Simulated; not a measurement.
# Simulated STM of 1T-CdClBr, 2 layers, AA, part 3 of 3

Aim: Tersoff-Hamann images and vacuum spectra of 1T-CdClBr, 2 layers, AA.

Plane-wave DFT, r2SCAN-D4, built-in PAW (the session's first sound run).

So far. Step 2 (Relaxation): The lattice constant a goes from 3.990 to 3.919 Å. Step 3 (Band densities for the images): Over the biases and setpoints the corrugation runs from 0.034 to 0.83 Å.

## Step 4: The same run with other settings

Level of this step: plane-wave DFT, r2SCAN-D4, built-in PAW; Tersoff-Hamann images.

A run with a changed input: it repeats the earlier run that gave the images with kpoints.mp_grid.grid from [18, 18, 1] to [5, 5, 1]; its output block differs too.

File input.yaml:

```yaml
crystal:
  lattice:
    - [3.9189496874, 0.0, 0.0]
    - [-1.9594748437, 3.3939099854, 0.0]
    - [0.0, 0.0, 26.1381773457]
  atoms:
    - { symbol: Br, position: [0.6666666667, 0.3333333333, 0.3251948247] }
    - { symbol: Cd, position: [0.0, 0.0, 0.3864152511] }
    - { symbol: Cl, position: [0.3333333333, 0.6666666667, 0.4400419282] }
    - { symbol: Br, position: [0.6666666667, 0.3333333333, 0.5599738527] }
    - { symbol: Cd, position: [0.0, 0.0, 0.6210336852] }
    - { symbol: Cl, position: [0.3333333333, 0.6666666667, 0.6748051753] }
kpoints:
  mp_grid: { grid: [5, 5, 1] }
hamiltonian:
  xc: r2scan
  dispersion: d4
scf:
  occupations: { method: fermi_dirac, width: 0.05 }
  convergence: { dr2_threshold: 1.0e-09 }
  n_extra_bands: 13
efield:
  axis: 3
  dipole_correction: true
  ramp_position: 0.97
  ramp_width: 0.06
output:
  band_densities: [{ e_range: [-2.0, 0] }, { e_range: [0, 2.0] }]
  write_potential: true
  write_density: true
  volumetric_format: npy
```

On the command line:

```
> dft run input.yaml --threads 4 --pin off --max-ram 6144MiB --backend cpu --events-out ev --progress --plain --runs-dir out
```

Numbers of over 12 decimals in the logs are rounded to 6 here.

What it wrote:

```text
[...]
Crystal: 6 atoms, lattice volume = 347.652 Å³
Basis set: ecut = 500 eV, 8789 PW (Γ), exchange–correlation on 120×120×768 points (64 copies of the dense FFT grid, shifted against one another)
Bands: 47, of which v1, the nominal top of the filled ones, is band 34 counted from 1 (33 counted from 0)
Symmetry: 6 space group operations
[...]
k-points: 5 of 25 (time reversal used)
[...]
SCF iter   1: F=—  HF=-24296.821549 eV  |F-HF|=—  |Δ(HF+E_count)|=         —  Δρ=3.85e-3  dr2=6.00e-2  dr2_τ=4.25e-2  ethr=1.77e-3  p=-0.041 e·Å  D=-2.15e-2 V/Å  ΔV_dip=0.56 eV  dr2_dipole=5.92e-3  V_vac-E_F(+/−)=6.12/5.56 eV  ⟨swp⟩=11.2  Hψ=1323  notcnv=0  defer=12
[...]
SCF iter   9: F=-24296.842274 eV  HF=-24296.842274 eV  |F-HF|=2.91e-11  |Δ(HF+E_count)|=   1.74e-9  Δρ=1.90e-7  dr2=2.47e-10  dr2_τ=1.34e-11  ethr=1.47e-12  p=-0.018 e·Å  D=-9.31e-3 V/Å  ΔV_dip=0.24 eV  dr2_dipole=2.48e-11  V_vac-E_F(+/−)=5.86/5.62 eV  ⟨swp⟩=10.4  Hψ=1037  notcnv=0
SCF 1 converged in 9 iterations: F = -24296.842274 eV  dr2 = 2.47e-10
[...]
SCF converged after 9 iterations
Free energy (F): -24296.842274 eV
[...]
Internal energy: -24296.842274 eV  (E = F + TS)
E sigma→0 (E₀):  -24296.842274 eV
Fermi energy:    -0.389655 eV
Dipole field:    D = -0.009304 V/Å  (p = -0.017875 e·Å, saw-weighted, corrected)
Work function:   Φ+ = 5.8641 eV   Φ− = 5.6209 eV
[...]
--- Band table (eV; the first three rows and the last of 5) ---
  k-point 0: bands = [... 30 lower, -2.4051, -2.4051, -2.2989, -2.2989, 1.4638, 2.0142, 3.8587, 4.0033, ... 9 higher]
  k-point 1: bands = [... 30 lower, -3.1972, -2.7989, -2.5294, -2.4085, 2.3549, 2.5753, 4.7693, 4.9559, ... 9 higher]
  k-point 2: bands = [... 30 lower, -2.9500, -2.7528, -2.6690, -2.5224, 2.2955, 2.5221, 4.5719, 4.8059, ... 9 higher]
  k-point 4: bands = [... 30 lower, -3.1260, -2.9713, -2.8339, -2.6783, 2.6559, 2.7953, 5.4040, 5.6831, ... 9 higher]
--- Band densities, each state counted as filled ---
  window                                       electrons  max residual (eV)  cut levels
  e_range: [-2, 0]                              0.160000             1.2e-6           0
  e_range: [0, 2]                               0.080000             1.3e-4           0
```

Wall time 6.3 s (4 threads of Arm Neoverse V2, shared host); peak memory 1.2 GiB; 24 s of CPU time.

```
                                    quantity  this run  earlier run  difference
          ionisation energy, upper face (eV)     7.773        7.775     -0.0014
          electron affinity, upper face (eV)     4.011        4.011     -4.7e-4
               dipole along the normal (e·Å)  -0.01787     -0.01786     -1.9e-5
                      gap on the k-mesh (eV)     3.763        3.764     -9.5e-4
                decay constant at -2 V (Å⁻¹)     2.329        1.548        0.78
                decay constant at +2 V (Å⁻¹)     1.008        1.001      0.0072
corrugation at +2 V, setpoint from 2.5 Å (Å)    0.1367       0.1460     -0.0093
```

What moves beyond 0.01 in its unit (for the dipole 0.5 % and 5e-5 e·Å, for corrugations under 0.1 Å a tenth of their size): decay constant at -2 V (+0.781 Å⁻¹).

The change shows in the results, which are not taken further.

## Step 5: Varying the input

Another changed input: it repeats the earlier run that gave the images with efield.ramp_width from 0.06 to 0.15, efield.dipole_correction from true to false and efield.amplitude to 0.1; its output block differs too.

input.yaml, as its differences from that of step 4:

```diff
@@ -13,3 +13,3 @@
 kpoints:
-  mp_grid: { grid: [5, 5, 1] }
+  mp_grid: { grid: [18, 18, 1] }
 hamiltonian:
@@ -23,5 +23,6 @@
   axis: 3
-  dipole_correction: true
+  dipole_correction: false
   ramp_position: 0.97
-  ramp_width: 0.06
+  ramp_width: 0.15
+  amplitude: 0.1
 output:
```

What it wrote:

```text
[...]
Crystal: 6 atoms, lattice volume = 347.652 Å³
Basis set: ecut = 500 eV, 8789 PW (Γ), exchange–correlation on 120×120×768 points (64 copies of the dense FFT grid, shifted against one another)
Bands: 47, of which v1, the nominal top of the filled ones, is band 34 counted from 1 (33 counted from 0)
Symmetry: 6 space group operations
[...]
k-points: 37 of 324 (time reversal used)
[...]
SCF iter   1: F=—  HF=-24296.837943 eV  |F-HF|=—  |Δ(HF+E_count)|=         —  Δρ=4.15e-3  dr2=1.14e-1  dr2_τ=4.36e-2  ethr=1.77e-3  p=-0.042 e·Å  V_vac-E_F(+/−)=7.00/4.74 eV  ⟨swp⟩=10.8  Hψ=9841  notcnv=0  defer=90
[...]
SCF iter  11: F=-24296.846792 eV  HF=-24296.846792 eV  |F-HF|=1.38e-10  |Δ(HF+E_count)|=  1.31e-10  Δρ=1.51e-7  dr2=1.55e-10  dr2_τ=4.47e-12  ethr=1.00e-12  p=0.064 e·Å  V_vac-E_F(+/−)=6.82/4.82 eV  ⟨swp⟩=3.8  Hψ=5179  notcnv=0
SCF 1 converged in 11 iterations: F = -24296.846792 eV  dr2 = 1.55e-10
[...]
SCF converged after 11 iterations
[...]
Free energy (F): -24296.846792 eV
[...]
Internal energy: -24296.846792 eV  (E = F + TS)
E sigma→0 (E₀):  -24296.846792 eV
Fermi energy:    -0.465019 eV
Dipole field:    D = 0.033265 V/Å  (p = 0.063910 e·Å, saw-weighted)
Work function:   not extracted (applied field tilts the vacuum); planar V_es + V_field profile in the machine report
[...]
--- Band table (eV; the first three rows and the last of 37) ---
  k-point 0: bands = [... 30 lower, -2.6939, -2.6939, -2.3260, -2.3260, 1.2779, 1.9494, 3.5975, 4.0033, ... 9 higher]
  k-point 1: bands = [... 30 lower, -2.7879, -2.7057, -2.4158, -2.3371, 1.3809, 2.0227, 3.7188, 4.1259, ... 9 higher]
  k-point 2: bands = [... 30 lower, -3.0004, -2.7377, -2.6437, -2.3672, 1.6451, 2.2102, 4.0395, 4.4502, ... 9 higher]
  k-point 36: bands = [... 30 lower, -3.4590, -3.2095, -2.9575, -2.7329, 2.5378, 2.9694, 5.6504, 5.7972, ... 9 higher]
--- Band densities, each state counted as filled ---
  window                                       electrons  max residual (eV)  cut levels
  e_range: [-2, 0]                              0.308642             4.7e-7           0
  e_range: [0, 2]                               0.043210             5.4e-5           0
```

The job ended after 43 s (4 threads; peak memory 1.7 GiB; 2.8 min of CPU time).

```
                                    quantity  this run  earlier run  difference
               dipole along the normal (e·Å)   0.06391     -0.01786       0.082
                      gap on the k-mesh (eV)     3.604        3.764       -0.16
                decay constant at -2 V (Å⁻¹)     1.562        1.548       0.014
corrugation at -2 V, setpoint from 2.5 Å (Å)    0.4481       0.6049       -0.16
                decay constant at +2 V (Å⁻¹)     1.091        1.001       0.090
corrugation at +2 V, setpoint from 2.5 Å (Å)    0.1853       0.1460       0.039
```

The applied field differs between the two, so the dipoles differ in any case.

With the dipole correction off, the periodic images add a field of their own to the typed one.

Besides the dipole, what moves beyond 0.01 in its unit (for the dipole 0.5 % and 5e-5 e·Å, for corrugations under 0.1 Å a tenth of their size): gap on the k-mesh (-0.16 eV), corrugation at -2 V, setpoint from 2.5 Å (-0.157 Å), decay constant at +2 V (+0.0901 Å⁻¹), corrugation at +2 V, setpoint from 2.5 Å (+0.0393 Å) and decay constant at -2 V (+0.014 Å⁻¹).

These numbers are not those of the isolated slab.

## Step 6: Outcome

```
ionisation energy, upper face                                       : 7.77 eV
filled states, sample bias -2 V, setpoint the mean density at 2.5 Å : corrugation 0.60 Å, highest 0.9 Å off the nearest upper atom (Cl)
filled states, sample bias -2 V, setpoint the mean density at 4 Å   : corrugation 0.090 Å, highest 1.1 Å off the nearest upper atom (Cl)
filled states, sample bias -3 V, setpoint the mean density at 2.5 Å : corrugation 0.83 Å, highest over Cl
filled states, sample bias -3 V, setpoint the mean density at 4 Å   : corrugation 0.37 Å, highest over Cl
empty states, sample bias +2 V, setpoint the mean density at 2.5 Å  : corrugation 0.15 Å, highest over Cl
empty states, sample bias +2 V, setpoint the mean density at 4 Å    : corrugation 0.034 Å, highest over Cl
empty states, sample bias +3 V, setpoint the mean density at 2.5 Å  : corrugation 0.17 Å, highest over Cl
empty states, sample bias +3 V, setpoint the mean density at 4 Å    : corrugation 0.063 Å, highest over Cl
```

In words: The bright spots lie over a point to the side of Cl or, by bias and height, over a site between the upper atoms or, by bias and height, over Cl in the filled states and over Cl in the empty states, with corrugations from 0.034 to 0.83 Å. Between 3 and 5 Å the density falls as exp(−2κz) with κ from 0.97 to 1.62 Å⁻¹, so the current drops by a factor of 6.9 to 25 per ångström. Biases count from the Fermi level of the run, which lies in the gap, so windows that don't reach a band edge give no image. The Tersoff-Hamann model takes an s-wave tip and leaves out forces between tip and sample. Images nearer than 3 Å are at the edge of what it can describe. Spin-orbit coupling is left out, which matters for the bands of elements this heavy.

[Logs are printed without paths, hosts, clocks, repeated set-up lines and the standing remarks that a program may print on its own settings, such as how far it seeks lower states.]

[Hosts, paths, dates, database ids (printed as entryN), source tags and the programs' standing remarks are cut or masked in the printed files.]
